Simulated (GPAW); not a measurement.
Entries from a set of simulations; values are calculated unless marked as measured.

## N K-edge XANES of wurtzite (GaN)₁₋ₓ(AlN)ₓ at x = 1

Symmetry: P6_3mc, No. 186, hexagonal system. Conventional cell: a = 3.112 Å, b = 3.112 Å, c = 4.982 Å, α = 90.00°, β = 90.00°, γ = 120.00°. Al has 4 N at 1.89 to 1.90 Å nearest. Nearest to N lie 4 Al at 1.89 to 1.90 Å. Farther neighbours and most contacts between anions are not listed.

* method: X-ray absorption from dipole matrix elements to empty bands, plane-wave PAW LDA (and 2 further levels or steps)
* program: GPAW 26.7.0
* settings of one run: absorber element N, edge K, core hole XCH, cutoff 500 eV, 3×3×3 k-mesh, smearing width 0.04 eV, charge keyword -1 e, hole distance 4.982 Å, k mesh spectrum 4×4×5, empty bands 87, core width tabulated 0.1163 eV
* cost: 4 runs, 3.3 min in all on 4 MPI ranks of Arm Neoverse V1, shared host (the runs of this entry)
* notes: The holes are only 5.0 Å apart, so the shape is probably not converged with cell size; no larger cell was run here. The mesh is coarse (0.29 Å⁻¹ between points), so small maxima may be mesh ripples.
* absorber and edge: N K, atom 2 of the ground-state input (counted from 1)
* surroundings: 3 Al at 1.89 Å and 1 Al at 1.90 Å (tetrahedral)
* highest intensity below 16 eV: 4.8 eV above the zero, height 2.31
* photon energy of the zero, with the added terms: 395.8 eV (raw 403.6 eV; LDA puts this hole about 4 eV below PBE, itself good to a few eV)

The N K edge of atom 2, with 3 Al at 1.89 Å and 1 Al at 1.90 Å (tetrahedral), has its highest intensity of the first 16 eV at 4.8 eV above the zero, near 401 eV in photon energy (LDA puts this hole about 4 eV below PBE, itself good to a few eV), 2.3 times the mean level of the first 20 eV (Gaussian full width 0.9 eV up to 4 eV, rising linearly to 3.5 eV at 25 eV). At the N K edge of atom 2 polarisation matters most near 4.5 eV, where the curves differ by 1.0 on this scale.

[Hosts, paths, dates, database ids (printed as entryN), source tags and the programs' standing remarks are cut or masked in the printed files.]

[Lists of maxima count a maximum above −3 eV only where it reaches 4 % of the highest in the window and stands out from its surroundings by 2 % of it (1.5 % where it reaches 55 %); shoulders and weaker maxima are passed over, and of the rest the first, up to two pre-edge ones and the few strongest are named.]
